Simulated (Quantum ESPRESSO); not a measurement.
# two Fe on Ti sites of TiO2, 2.96 Å apart: parallel and opposed starts, part 2 of 2

Does two Fe on Ti sites of TiO2, 2.96 Å apart prefer parallel or opposed moments?

Quantum ESPRESSO 7.5; PBE; plane waves with GBRV 1.5 PBE potentials, no spin-orbit coupling.

So far, absolute magnetization (μB): step 2 (run 1, typed as ferro ++) 6.83.

**3. Run 2 (antiferro +−)**

Contents of pw.in:

```
&CONTROL
  calculation = 'scf'
  prefix = 'pwscf'
  outdir = './tmp'
  pseudo_dir = './pseudo'
  disk_io = 'nowf'
/
&SYSTEM
  ibrav = 0
  celldm(1) = 8
  nat = 18
  ntyp = 4
  ecutwfc = 40
  ecutrho = 280
  nbnd = 97
  occupations = 'smearing'
  smearing = 'fd'
  degauss = 0.00367493
  nspin = 2
  starting_magnetization(1) = 0.2188
  starting_magnetization(2) = 0
  starting_magnetization(3) = 0
  starting_magnetization(4) = -0.2188
/
&ELECTRONS
  conv_thr = 3.6d-08
  electron_maxstep = 150
  mixing_beta = 0.3
/
ATOMIC_SPECIES
Fe1    55.8450 fe_pbe_v1.5.uspp.F.UPF
Ti     47.8670 ti_pbe_v1.4.uspp.F.UPF
O      15.9990 o_pbe_v1.2.uspp.F.UPF
Fe2    55.8450 fe_pbe_v1.5.uspp.F.UPF
CELL_PARAMETERS alat
   1.0851752270663    0.0000000000000    0.0000000000000
   0.0000000000000    1.0851752270663    0.0000000000000
   0.0000000000000    0.0000000000000    2.0968873510379
ATOMIC_POSITIONS crystal
Fe1     0.0000000000    0.0000000000    0.0000000000
Ti      0.5000000000    0.5000000000    0.1666666700
O       0.3050000000    0.3050000000    0.0000000000
O       0.6950000000    0.6950000000    0.0000000000
O       0.8050000000    0.1950000000    0.1666666700
O       0.1950000000    0.8050000000    0.1666666700
Fe2     0.0000000000    0.0000000000    0.3333333300
Ti      0.5000000000    0.5000000000    0.5000000000
O       0.3050000000    0.3050000000    0.3333333300
O       0.6950000000    0.6950000000    0.3333333300
O       0.8050000000    0.1950000000    0.5000000000
O       0.1950000000    0.8050000000    0.5000000000
Ti      0.0000000000    0.0000000000    0.6666666700
Ti      0.5000000000    0.5000000000    0.8333333300
O       0.3050000000    0.3050000000    0.6666666700
O       0.6950000000    0.6950000000    0.6666666700
O       0.8050000000    0.1950000000    0.8333333300
O       0.1950000000    0.8050000000    0.8333333300
K_POINTS automatic
5 5 3 0 0 0
```

Command:

```console
$ OMP_NUM_THREADS=1 mpirun -n 4 pw.x -nk 4 -in pw.in > pw.out
```

Output:

```text
[banner, memory and clock lines left out]
Program PWSCF v.7.5 starts

     Message from routine setup:
     using ibrav=0 with symmetry is DISCOURAGED, use correct ibrav instead

     bravais-lattice index     =            0
     lattice parameter (alat)  =       8.0000  a.u.
     unit-cell volume          =    1264.2845 (a.u.)^3
     number of atoms/cell      =           18
     number of atomic types    =            4
     number of electrons       =       152.00
     number of Kohn-Sham states=           97
     kinetic-energy cutoff     =      40.0000  Ry
     charge density cutoff     =     280.0000  Ry
     scf convergence threshold =      3.6E-08
     mixing beta               =       0.3000
     number of iterations used =            8  plain     mixing
     Exchange-correlation=  SLA  PW   PBX  PBC
                           (   1   4   3   4   0   0   0)

     celldm(1)=   8.000000  celldm(2)=   0.000000  celldm(3)=   0.000000
     celldm(4)=   0.000000  celldm(5)=   0.000000  celldm(6)=   0.000000

     crystal axes: (cart. coord. in units of alat)
               a(1) = (   1.085175   0.000000   0.000000 )
               a(2) = (   0.000000   1.085175   0.000000 )
               a(3) = (   0.000000   0.000000   2.096887 )

     reciprocal axes: (cart. coord. in units 2 pi/alat)
               b(1) = (  0.921510  0.000000  0.000000 )
               b(2) = (  0.000000  0.921510  0.000000 )
               b(3) = (  0.000000  0.000000  0.476897 )

     PseudoPot. # 1 for Fe read from file:
     fe_pbe_v1.5.uspp.F.UPF
     Pseudo is Ultrasoft + core correction, Zval = 16.0

     PseudoPot. # 2 for Ti read from file:
     ti_pbe_v1.4.uspp.F.UPF
     Pseudo is Ultrasoft + core correction, Zval = 12.0

     PseudoPot. # 3 for O  read from file:
     o_pbe_v1.2.uspp.F.UPF
     Pseudo is Ultrasoft + core correction, Zval =  6.0

     PseudoPot. # 4 for Fe read from file:
     fe_pbe_v1.5.uspp.F.UPF
     Pseudo is Ultrasoft + core correction, Zval = 16.0

     atomic species   valence    mass     pseudopotential
     Fe1              16.00    55.84500     Fe( 1.00)
     Ti               12.00    47.86700     Ti( 1.00)
     O                 6.00    15.99900     O ( 1.00)
     Fe2              16.00    55.84500     Fe( 1.00)

     Starting magnetic structure
     atomic species   magnetization
     Fe1             0.219
     Ti              0.000
     O               0.000
     Fe2            -0.219

      4 Sym. Ops. (no inversion) found

   Cartesian axes

     site n.     atom                  positions (alat units)
         1        Fe1    tau(   1) = (   0.0000000   0.0000000   0.0000000  )
         2        Ti     tau(   2) = (   0.5425876   0.5425876   0.3494812  )
         3        O      tau(   3) = (   0.3309784   0.3309784   0.0000000  )
         4        O      tau(   4) = (   0.7541968   0.7541968   0.0000000  )
         5        O      tau(   5) = (   0.8735661   0.2116092   0.3494812  )
         6        O      tau(   6) = (   0.2116092   0.8735661   0.3494812  )
         7        Fe2    tau(   7) = (   0.0000000   0.0000000   0.6989624  )
         8        Ti     tau(   8) = (   0.5425876   0.5425876   1.0484437  )
         9        O      tau(   9) = (   0.3309784   0.3309784   0.6989624  )
        10        O      tau(  10) = (   0.7541968   0.7541968   0.6989624  )
        11        O      tau(  11) = (   0.8735661   0.2116092   1.0484437  )
        12        O      tau(  12) = (   0.2116092   0.8735661   1.0484437  )
        13        Ti     tau(  13) = (   0.0000000   0.0000000   1.3979249  )
        14        Ti     tau(  14) = (   0.5425876   0.5425876   1.7474061  )
        15        O      tau(  15) = (   0.3309784   0.3309784   1.3979249  )
        16        O      tau(  16) = (   0.7541968   0.7541968   1.3979249  )
        17        O      tau(  17) = (   0.8735661   0.2116092   1.7474061  )
        18        O      tau(  18) = (   0.2116092   0.8735661   1.7474061  )

     number of k points=    18  Fermi-Dirac smearing, width (Ry)=  0.0037
                       cart. coord. in units 2pi/alat
        k(    1) = (   0.0000000   0.0000000   0.0000000), wk =   0.0133333
        k(    2) = (   0.0000000   0.0000000   0.1589658), wk =   0.0266667
        k(    3) = (   0.0000000   0.1843020   0.0000000), wk =   0.0533333
        k(    4) = (   0.0000000   0.1843020   0.1589658), wk =   0.1066667
        k(    5) = (   0.0000000   0.3686041   0.0000000), wk =   0.0533333
        [... 13 further k-points ...]

     Dense  grid:   100085 G-vectors     FFT dimensions: (  48,  48,  90)

     Smooth grid:    43231 G-vectors     FFT dimensions: (  36,  36,  72)

     Check: negative core charge=   -0.000018
     Generating pointlists ...
     new r_m :   0.1898 (alat units)  1.5183 (a.u.) for type    1
     new r_m :   0.1898 (alat units)  1.5183 (a.u.) for type    2
     new r_m :   0.1898 (alat units)  1.5183 (a.u.) for type    3
     new r_m :   0.1898 (alat units)  1.5183 (a.u.) for type    4

     Initial potential from superposition of free atoms

     starting charge     145.9998, renormalised to     152.0000

     negative rho (up, down):  2.874E-03 2.874E-03
     Starting wfcs are  114 randomized atomic wfcs

     Self-consistent Calculation

     iteration #  1     ecut=    40.00 Ry     beta= 0.30
     Davidson diagonalization with overlap
     ethr =  1.00E-02,  avg # of iterations =  2.0

     negative rho (up, down):  2.891E-03 2.891E-03

     total energy              =   -1362.83244035 Ry
     estimated scf accuracy    <      11.28476413 Ry

     total magnetization       =     0.00 Bohr mag/cell
     absolute magnetization    =     6.79 Bohr mag/cell

     iteration #  2     ecut=    40.00 Ry     beta= 0.30
     Davidson diagonalization with overlap
     ethr =  7.42E-03,  avg # of iterations =  5.2

     negative rho (up, down):  2.905E-03 2.905E-03

     total energy              =   -1361.50424539 Ry
     estimated scf accuracy    <      67.27263549 Ry

     total magnetization       =    -0.00 Bohr mag/cell
     absolute magnetization    =     0.76 Bohr mag/cell

     [... further iterations left out ...]

     iteration # 22     ecut=    40.00 Ry     beta= 0.30
     Davidson diagonalization with overlap
     ethr =  2.84E-10,  avg # of iterations =  2.0

     negative rho (up, down):  2.748E-03 2.748E-03

     total energy              =   -1366.66322595 Ry
     estimated scf accuracy    <       0.00000005 Ry

     total magnetization       =     0.00 Bohr mag/cell
     absolute magnetization    =     5.96 Bohr mag/cell

     iteration # 23     ecut=    40.00 Ry     beta= 0.30
     Davidson diagonalization with overlap
     ethr =  3.15E-11,  avg # of iterations =  2.4

     negative rho (up, down):  2.748E-03 2.748E-03

     Magnetic moment per site  (integrated on atomic sphere of radius R)
     atom   1 (R=0.190)  charge= 12.9207  magn=  2.3308
     atom   2 (R=0.190)  charge=  8.4947  magn=  0.0000
     atom   3 (R=0.190)  charge=  5.3760  magn=  0.0361
     atom   4 (R=0.190)  charge=  5.3760  magn=  0.0361
     atom   5 (R=0.190)  charge=  5.3133  magn= -0.0000
     atom   6 (R=0.190)  charge=  5.3133  magn= -0.0000
     atom   7 (R=0.190)  charge= 12.9208  magn= -2.3308
     atom   8 (R=0.190)  charge=  8.4890  magn= -0.0203
     atom   9 (R=0.190)  charge=  5.3759  magn= -0.0361
     atom  10 (R=0.190)  charge=  5.3759  magn= -0.0361
     atom  11 (R=0.190)  charge=  5.3747  magn= -0.0293
     atom  12 (R=0.190)  charge=  5.3747  magn= -0.0293
     atom  13 (R=0.190)  charge=  8.4828  magn= -0.0000
     atom  14 (R=0.190)  charge=  8.4890  magn=  0.0203
     atom  15 (R=0.190)  charge=  5.4196  magn=  0.0000
     atom  16 (R=0.190)  charge=  5.4196  magn=  0.0000
     atom  17 (R=0.190)  charge=  5.3747  magn=  0.0293
     atom  18 (R=0.190)  charge=  5.3747  magn=  0.0293

     End of self-consistent calculation

     [... lines left out ...]
     the Fermi energy is     9.3583 ev

!    total energy              =   -1366.66322597 Ry
     estimated scf accuracy    <       0.00000002 Ry
     smearing contrib. (-TS)   =      -0.00179084 Ry
     internal energy E=F+TS    =   -1366.66143513 Ry

     The total energy is F=E-TS. E is the sum of the following terms:
     one-electron contribution =    -629.25149904 Ry
     hartree contribution      =     386.66034954 Ry
     xc contribution           =    -217.46372685 Ry
     ewald contribution        =    -906.60655878 Ry

     total magnetization       =     0.00 Bohr mag/cell
     absolute magnetization    =     5.96 Bohr mag/cell

     convergence has been achieved in  23 iterations
```

Run time: 4.2 min. Hardware: 4 MPI ranks of Intel Xeon at 2.70GHz, shared host; peak memory 1.2 GiB; 17 min of CPU time.

Spin moment in the atom's sphere by atom:

```tsv
atom	spin moment in the atom's sphere (μB)
Fe1	2.33
Ti2	0.00
O3	0.04
O4	0.04
O5	0.00
O6	0.00
Fe7	-2.33
Ti8	-0.02
O9	-0.04
O10	-0.04
O11	-0.03
O12	-0.03
Ti13	0.00
Ti14	0.02
O15	0.00
O16	0.00
O17	0.03
O18	0.03
```

Numbers from this step:

- smearing term TS: 0.02437 eV
- magnetization: 0 μB
- absolute magnetization: 5.962 μB
- final state: antiferromagnetic

Spin density in the ac plane at fractional y = 0.000, with atoms of Fe and Ti within 0.2 Å of it.

Ten even steps from '0' (-5.2 e/Å³) to '9' (5.2 e/Å³), each cell a mean:
```
86555555555557
55555555555555
55555555555555
55555555555555
55555555555555
55555555555555
55555555555555
55555555555555
55555555555555
55555555555555
55555555555555
55555555555555
45555555555555
44455555555444
34445555555443
02445555554431
13445555554442
44445555555444
44555555555544
55555555555555
55555555555555
55555555555555
65555555555556
97555555555568
```
Columns run along a (4.6 Å), rows up along c (8.9 Å). Atoms in or near the plane, at fractional coordinates: Fe at (0.00, 0.00), Fe at (0.00, 0.33), Ti at (0.00, 0.67).

Valence density in the ac plane at fractional y = 0.000, with atoms of Fe and Ti within 0.2 Å of it. It is the smooth field of the valence electrons, not physical close to the nuclei.

Ten steps, logarithmic in the rise over the least value, from '0' (0 e/Å³) to '9' (22 e/Å³), each cell a mean:
```
98410000000259
64210000000135
22211000001122
11221000001221
11221000001221
33210000001123
76310000000146
67410000000267
77410000000257
54210000001135
22211000001122
11221000001221
11221000001221
33210000001123
86310000000147
98410000000269
98410000000259
64210000000135
22211000001122
11221000001221
11211000001221
33210000001123
86310000000147
98410000000269
```
Columns run along a (4.6 Å), rows up along c (8.9 Å). Atoms in or near the plane, at fractional coordinates: Fe at (0.00, 0.00), Fe at (0.00, 0.33), Ti at (0.00, 0.67).

**4. The states side by side**

An order is kept where moments of 0.15 μB or more survive with the typed signs; meshes match where a doubled cell samples the same k points as the first cell.

Orders:

```tsv
start	final state	typed order kept	energy over the lowest (meV a seeded atom)	largest site moment (μB)	net moment (μB a cell of the first run)	mesh matched	CPU time (s)
ferro ++	ferromagnetic	yes	114.7	2.607	6.507	yes	1056
antiferro +-	antiferromagnetic	yes	0	2.331	0	yes	1015
```

**5. Outcome**

```yaml
lowest_state_found: antiferromagnetic (from antiferro +-)
largest_site_moment: 2.33 μB
next_state_with_moments: ferromagnetic, 115 meV a seeded atom higher
```

Only these 2 starts were compared; other wavevectors, canted and longer-period orders were not. No Hubbard term acts here. In such compounds local and semilocal functionals without one often delocalise the d electrons, and can shrink or lose moments and miss the size, sign and order of the couplings. The cell was built by rule and the atoms were not relaxed, which can move these energies.

[Logs and program files are shortened in this print: banners, set-up blocks, solver, clock and traceback lines can be left out without a mark of their own.]

[Logs are printed without paths, hosts, clocks, repeated set-up lines and the standing remarks that a program may print on its own settings, such as how far it seeks lower states.]

[Hosts, paths, dates, database ids (printed as entryN), source tags and the programs' standing remarks are cut or masked in the printed files.]

[Where a cell is said to come from a database of computed structures, the database is the Materials Project.]
